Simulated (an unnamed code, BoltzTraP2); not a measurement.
# Carriers in CsCuI2 (invented, CuAu-ordered zincblende type), part 2 of 3

Aim: where do the bands of CsCuI2 (invented, CuAu-ordered zincblende type) have their extrema, how heavy are electrons and holes, and what Seebeck coefficient follows?

unnamed code; DFT PBE, scalar-relativistic, plane waves, PAW.

So far, gap on the ground-state mesh (eV): step 2 (a first look on a coarse mesh) 1.20; step 3 (relaxing cell and atoms) 1.34.

### Step 4. Relaxing the structure

Gaps and masses hang on the geometry, which is therefore relaxed at this level first.

The input, input.yaml:

```yaml
crystal:
  lattice:
    - [4.7909045838, 0.0, 0.0]
    - [0.0, 4.7909045838, 0.0]
    - [0.0, 0.0, 8.146159943]
  atoms:
    - { symbol: Cs, position: [0.0, 0.0, 0.0] }
    - { symbol: Cu, position: [0.5, 0.5, 0.5] }
    - { symbol: I, position: [0.0, 0.5, 0.3433756844] }
    - { symbol: I, position: [0.5, 0.0, 0.6566243156] }
kpoints:
  mp_grid: { grid: [6, 6, 4] }
hamiltonian:
  xc: pbe
scf:
  occupations: { method: gaussian, width: 0.02 }
output:
  forces: true
  stress: true
  eigenvalues: true
  write_density: true
  write_potential: true
  elf: true
  volumetric_format: npy
relax:
  adjacent_minimum: "off"
  f_tol: 0.005
  max_steps: 80
  cell: { stress_tol: 0.05 }
```

Started as:

```console
$ dft run input.yaml --threads 2 --pin off --max-ram 5120MiB --backend cpu --events-out ev --progress --plain --runs-dir out
```

Numbers of over 12 decimals in the logs are rounded to 6 here.

Output:

```text
[...]
Crystal: 4 atoms, lattice volume = 186.977 Å³
Basis set: ecut = 420 eV, 3639 PW (Γ), exchange–correlation on 72×72×120 points (8 copies of the dense FFT grid, shifted against one another)
Bands: 38, of which v1, the nominal top of the filled ones, is band 31 counted from 1 (30 counted from 0)
Symmetry: 8 space group operations
[...]
k-points: 30 of 144 (time reversal used)
[...]
SCF iter   1: F=—  HF=-27324.568379 eV  |F-HF|=—  |Δ(HF+E_count)|=         —  Δρ=2.52e-3  dr2=1.24e-2  ethr=1.77e-3  ⟨swp⟩=9.3  Hψ=5602  notcnv=0  defer=1
[...]
SCF iter   8: F=-27324.567389 eV  HF=-27324.567389 eV  |F-HF|=1.68e-9  |Δ(HF+E_count)|=   3.17e-7  Δρ=3.16e-6  dr2=2.57e-8  ethr=1.61e-10  ⟨swp⟩=16.6  Hψ=8771  notcnv=0
SCF 1 converged in 8 iterations: F = -27324.567389 eV  dr2 = 2.57e-8
[...]
relax step   1: F+E_penalty+E_count = -27324.56738869 eV  Δ(F+E_penalty+E_count) = +0.000e0 eV  max|allowed force component| = 3.275e-3 eV/Å  Δτ_max = 0.0000 Å  P = -0.013 GPa  Ω = 186.977 Å³  (8 SCF iters, dr2 threshold 1.00e-7 eV, accepted)
Crystal: 4 atoms, lattice volume = 186.834 Å³
Basis set: ecut = 420 eV, 3635 PW (Γ), exchange–correlation on 72×72×120 points (8 copies of the dense FFT grid, shifted against one another)
[...]
SCF iter   6: F=-27324.567612 eV  HF=-27324.567612 eV  |F-HF|=4.22e-10  |Δ(HF+E_count)|=   1.54e-8  Δρ=1.41e-6  dr2=3.08e-9  ethr=1.29e-11  ⟨swp⟩=7.2  Hψ=6852  notcnv=0
SCF 2 converged in 6 iterations: F = -27324.567612 eV  dr2 = 3.08e-9
relax step   2: F+E_penalty+E_count = -27324.56761239 eV  Δ(F+E_penalty+E_count) = -2.237e-4 eV  max|allowed force component| = 1.564e-3 eV/Å  Δτ_max = 0.0012 Å  P = -0.011 GPa  Ω = 186.834 Å³  energy of the carried Pulay correction = +1.714e-5 eV  (6 SCF iters, dr2 threshold 7.98e-9 eV, accepted)
Crystal: 4 atoms, lattice volume = 186.239 Å³
Basis set: ecut = 420 eV, 3619 PW (Γ), exchange–correlation on 72×72×120 points (8 copies of the dense FFT grid, shifted against one another)
[...]
SCF iter   9: F=-27324.568063 eV  HF=-27324.568063 eV  |F-HF|=3.64e-12  |Δ(HF+E_count)|=  5.28e-10  Δρ=1.25e-7  dr2=3.61e-11  ethr=1.00e-12  ⟨swp⟩=5.8  Hψ=6145  notcnv=0
SCF 3 converged in 9 iterations: F = -27324.568063 eV  dr2 = 3.61e-11
relax step   3: F+E_penalty+E_count = -27324.56806315 eV  Δ(F+E_penalty+E_count) = -4.508e-4 eV  max|allowed force component| = 4.129e-3 eV/Å  Δτ_max = 0.0076 Å  P = -0.009 GPa  Ω = 186.239 Å³  energy of the carried Pulay correction = +8.907e-5 eV  (9 SCF iters, accepted)
Basis set: ecut = 420 eV, 3619 PW (Γ), exchange–correlation on 64×64×120 points (8 copies of the dense FFT grid, shifted against one another)
[...]
SCF iter   9: F=-27324.567963 eV  HF=-27324.567963 eV  |F-HF|=0.00e0  |Δ(HF+E_count)|=  3.60e-10  Δρ=4.19e-8  dr2=8.30e-12  ethr=1.00e-12  ⟨swp⟩=7.9  Hψ=6114  notcnv=0
SCF 4 converged in 9 iterations: F = -27324.567963 eV  dr2 = 8.30e-12
relax step   4: F+E_penalty+E_count = -27324.56796326 eV  Δ(F+E_penalty+E_count) = +9.989e-5 eV  max|allowed force component| = 4.113e-3 eV/Å  Δτ_max = 0.0000 Å  P = -0.009 GPa  Ω = 186.239 Å³  stress off target by 1.13e-2 GPa  SCF on the basis re-selected at this cell (its energy is not comparable with the rows above)  (9 SCF iters)
[...]
SCF converged after 9 iterations
Free energy (F): -27324.567963 eV
[...]
Internal energy: -27324.567963 eV  (E = F + TS)
E sigma→0 (E₀):  -27324.567963 eV
Fermi energy:    4.938265 eV
[...]
--- Forces (eV/Å), atoms counted from 1 ---
  atom   1  Cs     0.00000000    -0.00000000     0.00000000
  atom   2  Cu    -0.00000000     0.00000000    -0.00000000
  atom   3  I      0.00000000    -0.00000000     0.00411289
  atom   4  I      0.00000000     0.00000000    -0.00411289
  max |Σ_I F_I| component: 9.17e-17 eV/Å
--- Stress (GPa, compression-positive) ---
       -0.007497       0.000000      -0.000000
        0.000000      -0.007497       0.000000
       -0.000000       0.000000      -0.011309
  P = ⅓ Tr σ = -0.0088 GPa (-0.088 kbar)
--- Band table (eV; the first three rows and the last of 30) ---
  k-point 0: bands = [... 27 lower, 3.4432, 4.2273, 4.2273, 4.2304, 5.5948, 7.0437, 7.7541, 8.3074, ... 3 higher]
  k-point 1: bands = [... 27 lower, 3.4430, 4.1422, 4.2509, 4.2509, 5.9330, 7.2192, 7.4192, 8.4049, ... 3 higher]
  k-point 2: bands = [... 27 lower, 3.4426, 4.0760, 4.2748, 4.2748, 6.5784, 6.7047, 7.8262, 7.8427, ... 3 higher]
  k-point 29: bands = [... 27 lower, 3.3260, 3.3260, 3.6790, 3.7848, 7.2897, 7.9075, 7.9075, 8.7261, ... 3 higher]
--- Relaxed structure (3 steps of the walk, 3 accepted, 1 SCFs on fresh bases) ---
[...]
cell:  # Å, volume = 186.2394 Å³
    - [4.760763, 0, 0]
    - [0.0, 4.760763, 0.0]
    - [0, 0.0, 8.217100]
  atoms:
    - { symbol: Cs, position: [0, 0, 0] }
    - { symbol: Cu, position: [0.500000, 0.500000, 0.5] }
    - { symbol: I, position: [0, 0.500000, 0.342290] }
    - { symbol: I, position: [0.500000, 0, 0.657710] }
```

Elapsed: 60 s, on 2 threads of Intel Xeon Platinum 8259CL at 2.50GHz (Skylake/Cascade Lake), shared host; peak memory 0.63 GiB.

The steps of the relaxation:

```tsv
step	energy less that of the first step (eV)	largest force component (eV/Å)	pressure (GPa)	volume (Å³)
1	0.0000	0.0033	-0.01	186.98
2	-0.0002	0.0016	-0.01	186.83
3	-0.0007	0.0041	-0.01	186.24
4*	-0.0006	0.0041	-0.01	186.24
```

Relaxation steps marked * repeat the geometry before them on a plane-wave basis chosen anew for their cell, so energy and pressure can jump there.

Forces are held to the 8 operations that the run works with; a distortion that breaks them can't arise in this run.

```tsv
conventional cell, symmetrised	before	after	change
a (Å)	4.791	4.761	-0.6 %
b (Å)	4.791	4.761	-0.6 %
c (Å)	8.146	8.217	+0.9 %
volume (Å³/atom)	46.74	46.56	-0.4 %
```

This step gave:

```
free energy                         : -27324.5680 eV
pressure                            : -0.008767 GPa
energy per atom                     : -6831.1420 eV
volume per atom                     : 46.56 Å³
VBM k                               : 0.1667, 0.1667, 0
gap on the ground-state mesh        : 1.313 eV
direct gap on the ground-state mesh : 1.364 eV
```

ELF in the ac plane at fractional y = 0.000, with atoms of Cs and I within 0.2 Å of it. It is the smooth field of the valence electrons, not physical close to the nuclei.

Ten even steps from '_' (0.00) to '@' (0.89), each cell a mean:
```
..++@@@@++..______::##@@%%--
##@@@@##::__....__..==%%@@%%
@@@@##--....==++--....++%%@@
##**--..::++%%%%##==....==##
....__--##%%%%%%%%%%++..__..
____--##%%####**##%%%%++..__
__..**%%%%**==--++##%%%%==__
__::##@@##++::----**%%%%++..
__::##%%##++::----**%%%%++..
__..++%%##**++==++##%%##==__
____--##%%####**####%%++::__
____..==**##########++::____
________::++****++==..______
__________..::::::..________
____________________________
____________________________
____________________________
____________________________
____________________________
++==--..______________::--==
@@@@%%**::________..==##%%@@
@@@@@@%%++..______--##@@@@@@
--##@@@@##::______==%%@@@@++
__--@@@@##::______==%%@@##..
```
Columns run along a (4.8 Å), rows up along c (8.2 Å). Atoms in or near the plane, at fractional coordinates: Cs at (0.00, 0.00), I at (0.50, 0.66).

Valence density in the ac plane at fractional y = 0.000, with atoms of Cs and I within 0.2 Å of it. It is the smooth field of the valence electrons, not physical close to the nuclei.

Ten steps, logarithmic in the rise over the least value, from '_' (0 e/Å³) to '@' (16 e/Å³), each cell a mean:
```
::--==--..__________::--==--
====--::..__________..--====
----::..____________....----
::....__............__....::
______....::::::::::..______
______..::--======--::..____
______..--++##%%**==::..____
____..::--**@@@@%%++--..____
____..::--**@@@@%%++--..____
______..--==####**==::..____
______..::--====--::..______
________....::::::..________
____________....____________
____________________________
____________________________
____________________________
____________________________
____________________________
____________________________
....______________________..
--::::..______________..::--
====--::____________..::--==
--====::..__________..--====
..--==--..__________::--==::
```
Columns run along a (4.8 Å), rows up along c (8.2 Å). Atoms in or near the plane, at fractional coordinates: Cs at (0.00, 0.00), I at (0.50, 0.66).

Electrostatic potential energy in the ac plane at fractional y = 0.000, with atoms of Cs and I within 0.2 Å of it. With pseudopotentials it is smooth inside the atoms' cores, unlike the true potential.

Ten even steps from '_' (-21 eV) to '@' (10 eV), each cell a mean:
```
..____==##%%%%%%%%%%**::____
____..**%%%%@@@@%%%%##==____
..::++##%%@@@@@@@@%%%%**==::
**####%%%%%%%%%%%%%%%%%%##**
%%%%%%@@%%##****##%%%%@@%%%%
@@@@@@%%##==::::--++%%@@@@@@
@@@@@@%%==::++**--::**%%@@@@
@@@@@@##--==@@@@##::++%%@@@@
@@@@@@%%----@@@@##::++%%@@@@
@@@@@@%%++::==++----##@@@@@@
@@@@@@@@##==::::--**%%@@@@@@
@@@@@@@@@@%%##**##%%@@@@@@@@
@@@@@@@@@@@@@@@@@@@@@@@@@@@@
@@@@@@@@@@@@@@@@@@@@@@@@@@@@
@@@@@@@@@@@@@@@@@@@@@@@@@@@@
@@@@@@@@@@@@@@@@@@@@@@@@@@@@
@@@@@@@@@@@@@@@@@@@@@@@@@@@@
@@@@@@@@@@@@@@@@@@@@@@@@@@@@
%%%%@@@@@@@@@@@@@@@@@@@@@@%%
##%%%%%%@@@@@@@@@@@@%%%%%%##
--++**%%%%%%@@@@%%%%%%##**==
____--**%%%%%%%%%%%%##++..__
______==##%%%%%%%%%%**::____
..____--##%%%%%%%%%%**..__..
```
Columns run along a (4.8 Å; values clipped at the 3rd and 97th percentile), rows up along c (8.2 Å). Atoms in or near the plane, at fractional coordinates: Cs at (0.00, 0.00), I at (0.50, 0.66).

### Step 5. Tight relaxation

The runs that follow take small differences, which need a base closer to rest than an ordinary relaxation gives.

The input, input.yaml:

```yaml
crystal:
  lattice:
    - [4.7607625705, 0.0, 0.0]
    - [0.0, 4.7607625705, 0.0]
    - [0.0, 0.0, 8.2171001947]
  atoms:
    - { symbol: Cs, position: [0.0, 0.0, 0.0] }
    - { symbol: Cu, position: [0.5, 0.5, 0.5] }
    - { symbol: I, position: [0.0, 0.5, 0.3422902256] }
    - { symbol: I, position: [0.5, 0.0, 0.6577097744] }
kpoints:
  mp_grid: { grid: [6, 6, 4] }
hamiltonian:
  xc: pbe
scf:
  occupations: { method: fixed }
output:
  forces: true
  stress: true
  eigenvalues: true
relax:
  adjacent_minimum: "off"
  f_tol: 0.001
  max_steps: 60
  cell: { stress_tol: 0.01 }
```

Output:

```text
[...]
Crystal: 4 atoms, lattice volume = 186.239 Å³
Basis set: ecut = 420 eV, 3619 PW (Γ), exchange–correlation on 64×64×120 points (8 copies of the dense FFT grid, shifted against one another)
Bands: 38, of which v1, the nominal top of the filled ones, is band 31 counted from 1 (30 counted from 0)
Symmetry: 8 space group operations
[...]
--- Relaxed structure (2 steps of the walk, 2 accepted, 1 SCFs on fresh bases) ---
[...]
cell:  # Å, volume = 186.1853 Å³
    - [4.760690, 0.0, 0.0]
    - [0.0, 4.760690, 0.0]
    - [0.0, 0.0, 8.214961]
  atoms:
    - { symbol: Cs, position: [0, 0.0, 0.0] }
    - { symbol: Cu, position: [0.5, 0.5, 0.500000] }
    - { symbol: I, position: [0, 0.5, 0.342424] }
    - { symbol: I, position: [0.5, 0.0, 0.657576] }
[key lines of the parts left out:]
SCF converged after 7 iterations
Free energy (F): -27324.567972 eV
Fermi energy:    4.285388 eV
P = ⅓ Tr σ = -0.0012 GPa (-0.012 kbar)
```

It took 43 s on 2 threads; peak memory 0.6 GiB; 84 s of CPU time.

Little changed from the start: no atom moved by 0.005 Å and no cell edge by 0.1 %.

Numbers from this step:

```yaml
pressure: -0.001169 GPa
volume_per_atom: 46.55 Å³
gap_on_the_ground_state_mesh: 1.312 eV
```

### Step 6. Band mesh and path

Transport needs the bands over the whole zone. They are solved at fixed density on 12×12×8 points, with empty bands.

The input, input.yaml:

```yaml
crystal:
  lattice:
    - [4.7606899154, 0.0, 0.0]
    - [0.0, 4.7606899154, 0.0]
    - [0.0, 0.0, 8.2149608514]
  atoms:
    - { symbol: Cs, position: [0.0, 0.0, 0.0] }
    - { symbol: Cu, position: [0.5, 0.5, 0.5] }
    - { symbol: I, position: [0.0, 0.5, 0.3424236186] }
    - { symbol: I, position: [0.5, 0.0, 0.6575763814] }
kpoints:
  mp_grid: { grid: [6, 6, 4] }
  band_path:
    path:
      - [[0.0, 0.0, 0.0], [0.0, 0.5, 0.0], [0.5, 0.5, 0.0], [0.0, 0.0, 0.0], [0.0, 0.0, 0.5], [0.0, 0.5, 0.5], [0.5, 0.5, 0.5], [0.0, 0.0, 0.5]]
      - [[0.0, 0.5, 0.0], [0.0, 0.5, 0.5]]
      - [[0.5, 0.5, 0.0], [0.5, 0.5, 0.5]]
    npoints: 8
hamiltonian:
  xc: pbe
scf:
  occupations: { method: gaussian, width: 0.01 }
  n_extra_bands: 10
output:
  eigenvalues: true
  boltztrap: { nscf_kmesh: [12, 12, 8] }
checkpoint:
  read: start.run
  write: ck
  compress: false
  write_wavefunctions: false
  write_every: 100000
```

Output:

```text
Warning: checkpoint.read: basis.xc_grid differs: saved 2, current 1 (points along each axis for each point of the dense box; where the key is left out runs that use forces, runs that use the stress, dielectric runs by a finite field, finite-displacement phonons, runs of phonons.displacement_patterns under a GGA or a meta-GGA, phonons by method: dfpt, dielectric runs by the response, runs on support functions, runs on [...]
[...]
Crystal: 4 atoms, lattice volume = 186.185 Å³
Basis set: ecut = 420 eV, 3619 PW (Γ)
Bands: 41, of which v1, the nominal top of the filled ones, is band 31 counted from 1 (30 counted from 0)
Symmetry: 8 space group operations
[...]
k-points: 30 of 144 (time reversal used)
[...]
SCF iter   3: F=-27324.568005 eV  HF=-27324.568005 eV  |F-HF|=9.64e-10  |Δ(HF+E_count)|=  3.64e-12  Δρ=5.30e-7  dr2=4.16e-10  ethr=1.85e-12  ⟨swp⟩=1.0  Hψ=3095  notcnv=0
SCF 1 converged in 3 iterations: F = -27324.568005 eV  dr2 = 4.16e-10
[...]
NSCF: frozen V_eff on 75 k-points
[...]
SCF converged after 3 iterations
Free energy (F): -27324.568005 eV
[...]
Internal energy: -27324.568005 eV  (E = F + TS)
E sigma→0 (E₀):  -27324.568005 eV
Fermi energy:    4.941748 eV
[...]
--- Band table (eV; the first three rows and the last of 30) ---
  k-point 0: bands = [... 27 lower, 3.4452, 4.2302, 4.2302, 4.2335, 5.5980, 7.0461, 7.7568, 8.3097, ... 6 higher]
  k-point 1: bands = [... 27 lower, 3.4450, 4.1452, 4.2538, 4.2538, 5.9362, 7.2222, 7.4218, 8.4080, ... 6 higher]
  k-point 2: bands = [... 27 lower, 3.4447, 4.0789, 4.2777, 4.2777, 6.5818, 6.7077, 7.8296, 7.8461, ... 6 higher]
  k-point 29: bands = [... 27 lower, 3.3271, 3.3271, 3.6817, 3.7870, 7.2928, 7.9108, 7.9108, 8.7345, ... 6 higher]
```

It took 60 s on 2 threads; peak memory 0.85 GiB; 2 min of CPU time.

This step gave:

* gap on the ground-state mesh: 1.313 eV

The electronic bands at the labelled points (eV, zero at the Fermi level of the run; v1 is the highest filled band, c1 the lowest empty one):

```tsv
point	v4	v3	v2	v1	c1	c2	c3	c4
Γ	-1.50	-0.71	-0.71	-0.71	0.66	2.10	2.81	3.37
halfway	-1.44	-1.16	-0.79	-0.69	1.46	2.60	3.06	4.09
X	-1.37	-1.18	-0.96	-0.77	1.96	2.56	3.41	4.26
halfway	-1.47	-1.38	-1.23	-0.96	2.27	3.05	3.57	3.80
M	-1.61	-1.61	-1.23	-1.22	1.77	3.42	3.42	4.98
halfway	-1.45	-1.26	-1.12	-0.79	2.28	2.96	3.29	3.88
Γ	-1.50	-0.71	-0.71	-0.71	0.66	2.10	2.81	3.37
halfway	-1.50	-0.80	-0.69	-0.69	0.99	2.28	2.48	3.47
Z	-1.50	-0.86	-0.66	-0.66	1.64	1.77	2.89	2.90
halfway	-1.44	-1.10	-0.76	-0.75	1.81	2.36	3.09	3.65
R	-1.33	-1.17	-0.95	-0.83	1.85	2.71	3.83	3.93
halfway	-1.50	-1.38	-1.16	-1.02	2.56	3.13	3.43	3.76
A	-1.61	-1.61	-1.26	-1.16	2.35	2.97	2.97	3.79
halfway	-1.44	-1.25	-1.04	-0.85	2.38	3.20	3.23	3.79
Z	-1.50	-0.86	-0.66	-0.66	1.64	1.77	2.89	2.90
jump to X	-1.37	-1.18	-0.96	-0.77	1.96	2.56	3.41	4.26
halfway	-1.35	-1.17	-0.96	-0.80	1.90	2.63	3.61	4.06
R	-1.33	-1.17	-0.95	-0.83	1.85	2.71	3.83	3.93
jump to M	-1.61	-1.61	-1.23	-1.22	1.77	3.42	3.42	4.98
halfway	-1.61	-1.61	-1.24	-1.19	2.01	3.17	3.17	4.37
A	-1.61	-1.61	-1.26	-1.16	2.35	2.97	2.97	3.79
```

On this path the gap is indirect, 1.28 eV, with the valence top between M and Γ and the conduction bottom at Γ. The least direct gap is 1.36 eV.

### Step 7. Locating the extrema

An extremum need not lie on a mesh point. Small steps around each candidate give slope and curvature, and a Newton step moves towards the true extremum.

input.yaml, the sections that differ from step 6:

```yaml
kpoints:
  mp_grid: { grid: [6, 6, 4] }
output:
  eigenvalues: true
  eigenstates:
    kpoints:
      - [0.083333333, 0.083333333, 0.0]
      - [0.119552997, 0.083333333, 0.0]
      - [0.083333333, 0.119552997, 0.0]
      - [0.083333333, 0.083333333, 0.0625]
      - [0.108944503, 0.108944503, 0.0]
      - [0.108944503, 0.057722163, 0.0]
      - [0.108944503, 0.083333333, 0.044194174]
      - [0.108944503, 0.083333333, -0.044194174]
      - [0.083333333, 0.108944503, 0.044194174]
      - [0.083333333, 0.108944503, -0.044194174]
      - [0.04711367, 0.083333333, 0.0]
      - [0.083333333, 0.04711367, 0.0]
      - [0.083333333, 0.083333333, -0.0625]
      - [0.057722163, 0.057722163, 0.0]
      - [0.057722163, 0.108944503, 0.0]
      - [0.057722163, 0.083333333, -0.044194174]
      - [0.057722163, 0.083333333, 0.044194174]
      - [0.083333333, 0.057722163, -0.044194174]
      - [0.083333333, 0.057722163, 0.044194174]
# crystal, hamiltonian, scf, checkpoint: as in step 6
```

Output:

```text
[...]
Crystal: 4 atoms, lattice volume = 186.185 Å³
Basis set: ecut = 420 eV, 3619 PW (Γ)
Bands: 41, of which v1, the nominal top of the filled ones, is band 31 counted from 1 (30 counted from 0)
Symmetry: 8 space group operations
[...]
k-points: 30 of 144 (time reversal used)
[...]
SCF iter   3: F=-27324.568005 eV  HF=-27324.568005 eV  |F-HF|=9.64e-10  |Δ(HF+E_count)|=  3.64e-12  Δρ=5.30e-7  dr2=4.16e-10  ethr=1.85e-12  ⟨swp⟩=1.0  Hψ=3095  notcnv=0
SCF 1 converged in 3 iterations: F = -27324.568005 eV  dr2 = 4.16e-10
[...]
SCF converged after 3 iterations
Free energy (F): -27324.568005 eV
[...]
Internal energy: -27324.568005 eV  (E = F + TS)
E sigma→0 (E₀):  -27324.568005 eV
Fermi energy:    4.941748 eV
[...]
--- Band table (eV; the first three rows and the last of 30) ---
  k-point 0: bands = [... 27 lower, 3.4452, 4.2302, 4.2302, 4.2335, 5.5980, 7.0461, 7.7568, 8.3097, ... 6 higher]
  k-point 1: bands = [... 27 lower, 3.4450, 4.1452, 4.2538, 4.2538, 5.9362, 7.2222, 7.4218, 8.4080, ... 6 higher]
  k-point 2: bands = [... 27 lower, 3.4447, 4.0789, 4.2777, 4.2777, 6.5818, 6.7077, 7.8296, 7.8461, ... 6 higher]
  k-point 29: bands = [... 27 lower, 3.3271, 3.3271, 3.6817, 3.7870, 7.2928, 7.9108, 7.9108, 8.7345, ... 6 higher]
```

Elapsed: 15 s, on 2 threads; peak memory 0.56 GiB.

(Continued in part 3 of 3.)

[Launcher and loader lines and one remark on files are left out of these logs.]

[Logs are printed without paths, hosts, clocks, repeated set-up lines and the standing remarks that a program may print on its own settings, such as how far it seeks lower states.]

[Hosts, paths, dates, database ids (printed as entryN), source tags and the programs' standing remarks are cut or masked in the printed files.]
